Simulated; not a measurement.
**GeH5CI3N2 (CH(NH2)2GeI3): a band-gap study from PBE to G0W0 at the band limit**

Wanted: the gap of GeH5CI3N2 (CH(NH2)2GeI3) by functionals, hybrids and G0W0, carried to the basis limit, with what remains uncertain.

Method: density functionals, hybrids, G0W0, plane waves, PAW.

The structure was built from a prototype and need not be the compound's stable phase.

## 1. The starting structure

The cell holds 12 atoms: 1 C, 5 H, 2 N, 1 Ge and 3 I. Cell: a = 6.150 Å, b = 6.150 Å, c = 6.150 Å, α = 90.0°, β = 90.0°, γ = 90.0°. It derives from C1Ge1H5I3N2.

As a file:

```cif
data_structure
_symmetry_space_group_name_H-M 'P1'
_symmetry_Int_Tables_number 1
_cell_length_a 6.1500
_cell_length_b 6.1500
_cell_length_c 6.1500
_cell_angle_alpha 90.000
_cell_angle_beta 90.000
_cell_angle_gamma 90.000
_cell_volume 232.61
loop_
_atom_site_label
_atom_site_type_symbol
_atom_site_symmetry_multiplicity
_atom_site_Wyckoff_symbol
_atom_site_fract_x
_atom_site_fract_y
_atom_site_fract_z
_atom_site_occupancy
C1 C 1 a 0.00496 0.93312 0.01288 1
H1 H 1 a 0.01785 0.75954 0.04631 1
N1 N 1 a 0.80994 0.01363 0.98884 1
N2 N 1 a 0.18580 0.04370 0.00012 1
H2 H 1 a 0.67699 0.91649 0.00122 1
H3 H 1 a 0.33152 0.96885 0.02086 1
H4 H 1 a 0.78666 0.17356 0.95753 1
H5 H 1 a 0.18521 0.20544 0.96948 1
Ge1 Ge 1 a 0.50000 0.50000 0.50000 1
I1 I 1 a 0.50000 0.50000 0.00000 1
I2 I 1 a 0.50000 0.00000 0.50000 1
I3 I 1 a 0.00000 0.50000 0.50000 1
```

The start is a generated structure, not a measured one. At the settings of the band run the largest force is still 0.05 eV/Å. Spin-orbit coupling is left out unless a step names it.

## 2. Relaxing the structure

A relaxation at this level of theory: leftover forces would pass straight into the levels.

This step: DFT, PBE-D3(BJ), plane waves, PAW; PAW set soft_1.

Contents of input.yaml:

```yaml
crystal:
  lattice:
    - [6.1500415, 0.0, 0.0]
    - [0.0, 6.1500415, 0.0]
    - [0.0, 0.0, 6.1500415]
  atoms:
    - { symbol: C, position: [0.0049642077, 0.9331173633, 0.0128801066] }
    - { symbol: H, position: [0.0178475088, 0.7595409966, 0.0463070498] }
    - { symbol: "N", position: [0.8099405732, 0.0136294344, 0.988841997] }
    - { symbol: "N", position: [0.1858043916, 0.0436985399, 0.0001179116] }
    - { symbol: H, position: [0.6769942967, 0.9164911666, 0.0012222692] }
    - { symbol: H, position: [0.3315157737, 0.9688528847, 0.0208579135] }
    - { symbol: H, position: [0.7866621168, 0.1735589938, 0.9575281859] }
    - { symbol: H, position: [0.1852073726, 0.2054426143, 0.9694845436] }
    - { symbol: Ge, position: [0.5, 0.5, 0.5] }
    - { symbol: I, position: [0.5, 0.5, 0.0] }
    - { symbol: I, position: [0.5, 0.0, 0.5] }
    - { symbol: I, position: [0.0, 0.5, 0.5] }
kpoints:
  mp_grid: { grid: [4, 4, 4] }
hamiltonian:
  xc: pbe
  dispersion: d3bj
  pseudopotentials: { kind: paw, paw: { folder: soft_1 } }
scf:
  occupations: { method: fermi_dirac, width: 0.02 }
relax:
  f_tol: 0.02
  max_steps: 100
  cell: {}
```

The run is started by

```console
$ dft run input.yaml --threads 2 --pin off --max-ram 92160MiB --backend cuda --events-out ev --progress --plain --runs-dir out --devices 1 --max-vram 13GiB
```

Numbers of over 12 decimals in the logs are rounded to 6 here.

The program printed:

```text
GPUs: using 1 of 1 available (devices: 1).
Engine: dft, x86_64-unknown-linux-gnu
Pseudopotentials: kind: paw
Pseudopotential: C, paw, valence charge 4, recommended cutoff 420 eV (normal), soft_1/C.paw
Pseudopotential: H, paw, valence charge 1, recommended cutoff 420 eV (normal), soft_1/H.paw
Pseudopotential: N, paw, valence charge 5, recommended cutoff 420 eV (normal), soft_1/N.paw
Pseudopotential: Ge, paw, valence charge 14, recommended cutoff 420 eV (normal), soft_1/Ge.paw
Pseudopotential: I, paw, valence charge 17, recommended cutoff 420 eV (normal), soft_1/I.paw
Functional definition: PBE
  parameter kappa = 0.804
  parameter beta = 0.066725
  exchange = pbe_x(kappa = kappa, mu = beta*pi^2/3)
  correlation = pbe_c(beta = beta)
device memory: the entry about to start is reckoned to put 2.9 GiB on a device that reports 53.5 GiB free (of which the cap on the GPU budget leaves the run 13.0 GiB)
GPU FFT provider: cuFFT
GPU libraries: cuBLAS 13.8.2, cuFFT 12.4.0, cuSOLVER 12.3.4
Crystal: 12 atoms, lattice volume = 232.613 Å³
Basis set: ecut = 420 eV, 4553 PW (Γ), exchange–correlation on 90×90×90 points (8 copies of the dense FFT grid, shifted against one another)
Bands: 54, of which v1, the nominal top of the filled ones, is band 42 counted from 1 (41 counted from 0)
Symmetry: 1 space group operations
Space group: P1 (ITA 1), of the structure as read, at distance tolerance 6.2e-5 Å
k-points: 36 of 64 (time reversal used)
Non-local potential: C, projectors of the file, l = 0: 2, l = 1: 2, l = 2: 1
Non-local potential: H, projectors of the file, l = 0: 2, l = 1: 1
Non-local potential: N, projectors of the file, l = 0: 2, l = 1: 2, l = 2: 1
Non-local potential: Ge, projectors of the file, l = 0: 2, l = 1: 2, l = 2: 3, l = 3: 1
Non-local potential: I, projectors of the file, l = 0: 2, l = 1: 2, l = 2: 2, l = 3: 1
PAW form: soft (Blöchl's): semilocal exchange-correlation on the pseudo side does not see the compensation charge
PAW one-centre angular grid: C, 110 points (default); XC on 64 Gauss nodes
PAW one-centre angular grid: H, 110 points (default); XC on 64 Gauss nodes
PAW one-centre angular grid: N, 110 points (default); XC on 64 Gauss nodes
PAW one-centre angular grid: Ge, 590 points (default); XC on 64 Gauss nodes
PAW one-centre angular grid: I, 590 points (default); XC on 64 Gauss nodes
Initial density: superposition of atomic densities (chi_scale 0.1, normalization cell), built separately for each of the 2 bonded fragments (scf.initial_density.interfragment_charge_transfer: auto; true builds it for the cell as a whole; a typed value also counts as a typed key of the start: scf.initial_density.chi_scale says what that changes, if anything)
[...]
--- Per-component energies (eV) ---
  E_band       = -1575.251993
  E_kinetic    = 982.182382
  E_local      = -10863.014618  (includes V_loc(G=0)·N_el)
  E_nonlocal   = 654.533255
  E_hartree    = 4813.517469
  E_xc         = -602.009140
  E_vxc        = -658.405216  (∫ρ·V_xc dr)
  E_paw        = -16717.724004  (= ΣΔE_a)
  E_vpaw       = -1317.572239  (= ΣTr[D̂ρ^β])
  E_aug_tail   = -0.010719  (compensation charges beyond the density's cutoff)
  E_ewald      = -6203.449161
  E_disp       = -1.512390  (pairwise vdW)
  E_smearing   = -0.000000  (= −TS)
  E_closure    = -0.000000  (closes the sum)
  Σ components = -27937.486925   (vs F -27937.486925, Δ=0.00e0)
--- Forces (eV/Å), atoms counted from 1 ---
  atom   1  C     -0.00226257     0.00036579    -0.00068920
  atom   2  H      0.00251317     0.00075431     0.00077766
  atom   3  N      0.00263253    -0.00067709     0.00421196
  atom   4  N      0.00091832     0.00331414    -0.00318231
  atom   5  H      0.00479257    -0.00115746     0.00394112
  atom   6  H     -0.00465314     0.00248625    -0.00465876
  atom   7  H     -0.00184096    -0.00063870    -0.00133859
  atom   8  H     -0.00566527    -0.00380466    -0.00162157
  atom   9  Ge     0.00027657    -0.00117713    -0.00074917
  atom  10  I      0.00201696    -0.00105586    -0.00043513
  atom  11  I      0.00120019    -0.00079074     0.00353156
  atom  12  I      0.00007205     0.00238220     0.00021266
  max |Σ_I F_I| component: 1.06e-6 eV/Å
--- Stress (GPa, compression-positive) ---
       -0.006953      -0.012732      -0.015685
       -0.012742       0.004110      -0.007184
       -0.015677      -0.007176      -0.021143
  P = ⅓ Tr σ = -0.0080 GPa (-0.080 kbar)
--- Band table (eV; the first three rows and the last of 36) ---
  k-point 0: bands = [... 38 lower, 2.2234, 2.4260, 2.5651, 2.6699, 6.4919, 6.8284, 7.5660, 7.6973, ... 8 higher]
  k-point 1: bands = [... 38 lower, 2.1988, 2.3082, 2.4831, 2.5520, 6.5213, 6.7528, 7.3648, 7.9597, ... 8 higher]
  k-point 2: bands = [... 38 lower, 2.0223, 2.1360, 2.4990, 2.8468, 5.9749, 6.5471, 7.3064, 8.1397, ... 8 higher]
  k-point 35: bands = [... 38 lower, 2.6058, 2.8506, 2.8823, 3.4846, 5.0625, 5.3958, 5.6285, 6.5991, ... 8 higher]
--- Relaxed structure (55 steps of the walk, 46 accepted, 2 SCFs on fresh bases) ---
  F+E_penalty+E_count = -27937.48692539 eV   max|allowed force component| = 5.665e-3 eV/Å   (the final SCF, on the basis selected at the relaxed cell)
  cell:  # Å, volume = 237.9424 Å³
    - [6.242614, -0.344328, 0.434783]
    - [-0.344328, 6.240245, -0.280955]
    - [0.434783, -0.280955, 6.167609]
  atoms:
    - { symbol: C, position: [-0.049281, 0.952630, 0.00357823] }
    - { symbol: H, position: [-0.170269, 0.812487, 0.014498] }
    - { symbol: N, position: [0.928247, 0.096839, 0.869699] }
    - { symbol: N, position: [0.107812, -0.034741, 0.124783] }
    - { symbol: H, position: [0.805439, 1.071970, -0.225610] }
    - { symbol: H, position: [0.110354, 0.848562, 0.229184] }
    - { symbol: H, position: [1.034890, 0.231555, 0.849516] }
    - { symbol: H, position: [0.226800, 0.091486, 1.121637] }
    - { symbol: Ge, position: [0.545236, 0.442575, 0.533409] }
    - { symbol: I, position: [0.458041, 0.482449, -0.015704] }
    - { symbol: I, position: [0.512366, -0.00203231, 0.497328] }
    - { symbol: I, position: [-0.010700, 0.520553, 0.494920] }
[key lines of the parts left out:]
SCF converged after 7 iterations
Free energy (F): -27937.486925 eV
Fermi energy:    4.273526 eV
```

Run time: 4.1 min. Hardware: 1 × NVIDIA H100 80GB HBM3 (shared by 6 runs) with 2 threads of AMD EPYC 7R13 (Zen 3), shared host; peak memory 1 GiB.

Relaxation path (22 of 57):

| step | energy less that of the first step (eV) | largest force component (eV/Å) | pressure (GPa) | volume (Å³) |
| --- | --- | --- | --- | --- |
| 1 | 0.0000 | 0.7376 | -0.38 | 232.61 |
| 4 | -0.1287 | 0.2476 | 0.07 | 224.19 |
| 6 | -0.1880 | 0.2286 | 0.09 | 227.26 |
| 9 | -0.3092 | 0.4309 | -0.08 | 238.80 |
| 12 | -0.3487 | 0.4553 | -0.17 | 242.63 |
| 14 | -0.3781 | 0.0699 | -0.07 | 240.35 |
| 17 | -0.4227 | 0.1894 | 0.21 | 239.76 |
| 20 | -0.4391 | 0.1116 | 0.01 | 238.92 |
| 22 | -0.4477 | 0.2245 | -0.31 | 237.45 |
| 25 | -0.4573 | 0.2042 | -0.36 | 237.10 |
| 28 | -0.4567 | 0.2868 | -0.65 | 236.42 |
| 30 | -0.4669 | 0.0880 | -0.17 | 237.33 |
| 33 | -0.4687 | 0.1329 | -0.33 | 236.85 |
| 36 | -0.4721 | 0.0189 | -0.05 | 237.07 |
| 38 | -0.4733 | 0.0448 | -0.09 | 236.89 |
| 41 | -0.4745 | 0.0161 | 0.03 | 236.90 |
| 44 | -0.4754 | 0.0148 | -0.02 | 236.81 |
| 46 | -0.4756 | 0.0154 | -0.02 | 236.82 |
| 49* | -0.4955 | 0.0162 | 0.08 | 236.82 |
| 52 | -0.4934 | 0.2273 | 0.20 | 239.68 |
| 54 | -0.4997 | 0.0287 | -0.02 | 237.82 |
| 57* | -0.5008 | 0.0057 | -0.01 | 237.94 |

Relaxation steps marked * repeat the geometry before them on a plane-wave basis chosen anew for their cell, so energy and pressure can jump there. Other such steps can lie between the rows shown. Relaxation steps 9, 12, 19, 28, 33, 40, 45, 47 and 1 more were tried and not accepted.

| cell as run | before | after | change |
| --- | --- | --- | --- |
| a (Å) | 6.150 | 6.267 | +1.9 % |
| b (Å) | 6.150 | 6.256 | +1.7 % |
| c (Å) | 6.150 | 6.189 | +0.6 % |
| α (°) | 90.00 | 95.39 | +6.0 % |
| β (°) | 90.00 | 81.86 | -9.0 % |
| γ (°) | 90.00 | 96.47 | +7.2 % |
| volume (Å³/atom) | 19.38 | 19.83 | +2.3 % |

The atoms that moved most (Å, as changes of fractional coordinates times the final cell):

| atom | dx | dy | dz | length |
| --- | --- | --- | --- | --- |
| H6 | -1.249 | -0.733 | 1.223 | 1.895 |
| H5 | 0.650 | 0.990 | -1.387 | 1.823 |
| H7 | 1.483 | 0.307 | -0.575 | 1.619 |
| H2 | -1.206 | 0.404 | -0.293 | 1.306 |
| H8 | 0.365 | -0.768 | 0.989 | 1.304 |
| N3 | 0.658 | 0.512 | -0.707 | 1.093 |
| N4 | -0.406 | -0.498 | 0.757 | 0.993 |
| Ge9 | 0.317 | -0.383 | 0.242 | 0.553 |

## 3. PBE bands

The cheap functional maps the bands first; the places of the edges decide which points the dearer methods must see.

This step: DFT, PBE, plane waves, PAW; PAW set soft_1.

Contents of input.yaml:

```yaml
crystal:
  lattice:
    - [6.2426137081, -0.3443275199, 0.4347831511]
    - [-0.3443275199, 6.2402452605, -0.2809554538]
    - [0.4347831511, -0.2809554538, 6.167609325]
  atoms:
    - { symbol: C, position: [-0.0492809021, 0.9526303513, 0.0035782316] }
    - { symbol: H, position: [-0.1702687633, 0.8124871798, 0.0144984382] }
    - { symbol: "N", position: [0.9282474159, 0.0968389941, 0.8696992283] }
    - { symbol: "N", position: [0.1078122436, -0.0347414838, 0.1247833199] }
    - { symbol: H, position: [0.8054394521, 1.0719696822, -0.2256096269] }
    - { symbol: H, position: [0.1103539889, 0.8485623988, 0.2291842558] }
    - { symbol: H, position: [1.0348900245, 0.2315550375, 0.8495162952] }
    - { symbol: H, position: [0.2267996913, 0.0914858156, 1.121637322] }
    - { symbol: Ge, position: [0.545235766, 0.4425746641, 0.5334087402] }
    - { symbol: I, position: [0.4580414767, 0.4824488501, -0.0157041641] }
    - { symbol: I, position: [0.5123656971, -0.0020323141, 0.4973282727] }
    - { symbol: I, position: [-0.0106998495, 0.5205528182, 0.4949196644] }
kpoints:
  mp_grid: { grid: [4, 4, 4] }
  band_path:
    path:
      - [[0.0, 0.0, 0.0], [0.5, 0.0, 0.0], [0.5, 0.5, 0.0], [0.0, 0.0, 0.0], [0.5, 0.5, 0.5], [0.5, 0.0, 0.0]]
      - [[0.5, 0.5, 0.0], [0.5, 0.5, 0.5]]
    npoints: 10
hamiltonian:
  xc: pbe
  pseudopotentials: { kind: paw, paw: { folder: soft_1 } }
scf:
  occupations: { method: fermi_dirac, width: 0.02 }
  n_extra_bands: 8
output:
  eigenvalues: true
  forces: true
  stress: true
  write_density: true
  write_potential: true
  elf: true
  volumetric_format: npy
```

The program printed:

```text
[...]
GPUs: using 1 of 1 available (devices: 1).
[...]
GPU FFT provider: cuFFT
GPU libraries: cuBLAS 13.8.2, cuFFT 12.4.0, cuSOLVER 12.3.4
Crystal: 12 atoms, lattice volume = 237.942 Å³
Basis set: ecut = 420 eV, 4659 PW (Γ), exchange–correlation on 90×90×90 points (8 copies of the dense FFT grid, shifted against one another)
Bands: 50, of which v1, the nominal top of the filled ones, is band 42 counted from 1 (41 counted from 0)
Symmetry: 1 space group operations
[...]
k-points: 36 of 64 (time reversal used)
[...]
GPU buffer pool allocated for 91125 grid points (all kernels)
[...]
SCF iter   1: F=—  HF=-27938.839107 eV  |F-HF|=—  |Δ(HF+E_count)|=         —  Δρ=6.61e-2  dr2=9.83e0  ethr=3.10e-3  ⟨swp⟩=9.4  Hψ=8088  notcnv=0
[...]
SCF iter  11: F=-27935.974535 eV  HF=-27935.974535 eV  |F-HF|=1.64e-8  |Δ(HF+E_count)|=   4.58e-8  Δρ=1.59e-6  dr2=9.57e-9  ethr=1.19e-10  ⟨swp⟩=13.2  Hψ=18165  notcnv=0
SCF 1 converged in 11 iterations: F = -27935.974535 eV  dr2 = 9.57e-9
[...]
NSCF: frozen V_eff on 62 k-points
SCF converged after 11 iterations
Free energy (F): -27935.974535 eV
[...]
Internal energy: -27935.974535 eV  (E = F + TS)
E sigma→0 (E₀):  -27935.974535 eV
Fermi energy:    4.273538 eV
[...]
--- Forces (eV/Å), atoms counted from 1 ---
  atom   1  C      0.00005433     0.00246669     0.00002593
  atom   2  H      0.00610239     0.00610868     0.00042119
  atom   3  N      0.00495248    -0.00648214     0.01072052
  atom   4  N     -0.00367746     0.00212076    -0.00833207
  atom   5  H      0.00585577    -0.00282267     0.00590731
  atom   6  H     -0.00557702     0.00168401    -0.00642446
  atom   7  H     -0.00343912    -0.00414037     0.00110833
  atom   8  H     -0.00893883    -0.00540037    -0.00364881
  atom   9  Ge    -0.02551358     0.03648581    -0.02344781
  atom  10  I      0.01940933    -0.01018201     0.00534989
  atom  11  I      0.01029288    -0.01035277     0.01335385
  atom  12  I      0.00049991    -0.00944677     0.00495851
  max |Σ_I F_I| component: 3.88e-5 eV/Å
--- Stress (GPa, compression-positive) ---
        0.997422      -0.005677      -0.052968
       -0.005686       0.979202       0.025903
       -0.052960       0.025911       0.963594
  P = ⅓ Tr σ = 0.9801 GPa (9.801 kbar)
--- Band table (eV; the first three rows and the last of 36) ---
  k-point 0: bands = [... 38 lower, 2.2234, 2.4261, 2.5651, 2.6699, 6.4918, 6.8285, 7.5660, 7.6973, ... 4 higher]
  k-point 1: bands = [... 38 lower, 2.1988, 2.3082, 2.4831, 2.5520, 6.5213, 6.7528, 7.3649, 7.9597, ... 4 higher]
  k-point 2: bands = [... 38 lower, 2.0223, 2.1360, 2.4990, 2.8468, 5.9750, 6.5471, 7.3064, 8.1397, ... 4 higher]
  k-point 35: bands = [... 38 lower, 2.6059, 2.8506, 2.8823, 3.4846, 5.0625, 5.3958, 5.6286, 6.5991, ... 4 higher]
```

Run time: 12 s. Hardware: 1 × NVIDIA H100 80GB HBM3 (shared by 6 runs) with 2 threads; peak memory 1.1 GiB; 16 s of CPU time.

Reading the cycles: dr2 is the Hartree energy of the density residual (eV), the measure of convergence; HF is the Harris–Foulkes estimate of the energy, which meets the free energy F at convergence.

Numbers from this step:

- pressure: 0.9801 GPa
- filled bands: 42
- gap: 1.577 eV
- valence top at: R
- conduction bottom at: k = (0.500, 0.500, 0.450)
- least direct gap: 1.578 eV

The gap is indirect, with the least direct gap 0.001 eV higher.

The electronic bands at the labelled points (eV, zero at the top of the highest nominally filled band):

| point | band 39 | band 40 | band 41 | band 42 | band 43 | band 44 | band 45 | band 46 |
| --- | --- | --- | --- | --- | --- | --- | --- | --- |
| Γ | -1.26 | -1.06 | -0.92 | -0.81 | 3.01 | 3.34 | 4.08 | 4.21 |
| halfway | -1.34 | -1.13 | -1.03 | -0.92 | 3.07 | 3.29 | 3.97 | 4.43 |
| X | -1.43 | -1.23 | -0.98 | -0.74 | 2.48 | 3.14 | 4.07 | 4.58 |
| halfway | -1.43 | -1.20 | -0.99 | -0.61 | 2.31 | 3.21 | 3.39 | 4.28 |
| M | -1.50 | -1.38 | -0.71 | -0.31 | 1.90 | 2.35 | 3.28 | 4.28 |
| halfway | -1.36 | -1.21 | -1.04 | -0.95 | 3.09 | 3.17 | 3.69 | 4.10 |
| Γ | -1.26 | -1.06 | -0.92 | -0.81 | 3.01 | 3.34 | 4.08 | 4.21 |
| halfway | -1.36 | -1.11 | -0.91 | -0.75 | 2.80 | 3.15 | 3.45 | 3.68 |
| R | -0.88 | -0.63 | -0.60 | 0.00 | 1.58 | 1.91 | 2.14 | 3.11 |
| halfway | -1.24 | -1.00 | -0.92 | -0.49 | 2.11 | 3.14 | 3.25 | 3.55 |
| X | -1.43 | -1.23 | -0.98 | -0.74 | 2.48 | 3.14 | 4.07 | 4.58 |
| jump to M | -1.50 | -1.38 | -0.71 | -0.31 | 1.90 | 2.35 | 3.28 | 4.28 |
| halfway | -1.08 | -0.96 | -0.69 | -0.22 | 1.73 | 2.15 | 3.19 | 3.31 |
| R | -0.88 | -0.63 | -0.60 | 0.00 | 1.58 | 1.91 | 2.14 | 3.11 |

ELF in the ab plane at fractional z = 0.004, with atoms of C and H and I within 0.2 Å of it. It is the smooth field of the valence electrons, not physical close to the nuclei.

Values in units of 1e-1, 9 rows by 16 columns, each cell a mean:
```
 5.7  8.2  8.0  7.5  5.1  1.4  0.1  0.1  0.1  0.0  0.1  1.4  5.3  7.6  6.3  2.1
 4.0  4.6  5.4  4.0  1.3  0.4  1.2  2.4  2.6  1.3  0.4  3.6  9.6 10.0  9.8  7.3
 0.5  0.4  0.4  0.5  2.3  5.4  7.3  7.7  7.7  6.9  3.8  1.2  3.7  6.6  6.5  2.8
 0.0  0.1  1.2  4.9  7.7  7.6  5.9  4.7  5.2  6.9  7.7  5.4  1.6  0.3  0.2  0.1
 0.0  0.4  3.1  7.2  7.9  5.7  2.8  3.5  2.7  5.4  7.7  7.3  3.6  0.4  0.0  0.0
 0.3  0.2  1.6  6.1  7.9  7.0  5.2  4.6  5.6  7.3  7.7  5.0  1.1  0.2  0.3  0.4
 2.6  0.6  0.3  1.6  4.2  6.2  7.3  7.5  7.4  6.2  3.2  0.6  0.7  2.8  4.2  4.0
 2.6  0.5  0.6  1.8  1.9  0.9  1.3  2.0  1.9  0.7  0.2  0.9  4.5  7.3  7.7  6.1
 4.4  4.1  4.4  6.1  5.8  2.3  0.3  0.1  0.0  0.0  0.1  0.8  3.1  6.1  7.5  5.8
```
Columns run along a (6.3 Å), rows up along b (6.3 Å). Atoms in or near the plane, at fractional coordinates: C at (0.95, 0.95), H at (0.83, 0.81), I at (0.46, 0.48).

Electrostatic potential energy in the ab plane at fractional z = 0.004, with atoms of C and H and I within 0.2 Å of it. With pseudopotentials it is smooth inside the atoms' cores, unlike the true potential.

Values in eV, 9 rows by 16 columns, each cell a mean:
```
-30  -7  -2   4   7   8   8   9   9   8   8   7   4  -7 -34 -36
  0   5   7   8   8   9   9   9   8   8   8   6  -5 -28 -14  -6
  7   8   8   8   8   7   6   4   4   6   7   6   4   1   5   7
  8   8   9   8   6  -5 -23 -25 -26 -15   3   7   8   8   8   8
  8   8   8   7   0 -29 -20   0 -17 -31  -1   7   8   9   8   8
  8   8   8   7   3 -13 -26 -25 -24  -7   5   8   9   9   8   8
  6   6   7   7   7   5   4   3   5   7   8   9   9   8   7   7
  3   4   5   5   5   6   7   8   8   9   8   8   8   6   3   2
-18  -3   1   3   5   7   8   8   8   8   8   8   6   1 -15 -24
```
Columns run along a (6.3 Å; values clipped at the 3rd and 97th percentile), rows up along b (6.3 Å). Atoms in or near the plane, at fractional coordinates: C at (0.95, 0.95), H at (0.83, 0.81), I at (0.46, 0.48).

(Part 1 of 3 ends here.)

[Paths, hosts, dates, memory and timing lines, banners, echoed tables and standing remarks are left out of the program output.]

[Logs are printed without paths, hosts, clocks, repeated set-up lines and the standing remarks that a program may print on its own settings, such as how far it seeks lower states.]

[Runs of the session that timed out or met a known fault of the program may be left out.]

[Cells called generated may have been cut or substituted from an entry of the Crystallography Open Database or the Materials Project.]

[Hosts, paths, dates, database ids (printed as entryN), source tags and the programs' standing remarks are cut or masked in the printed files.]
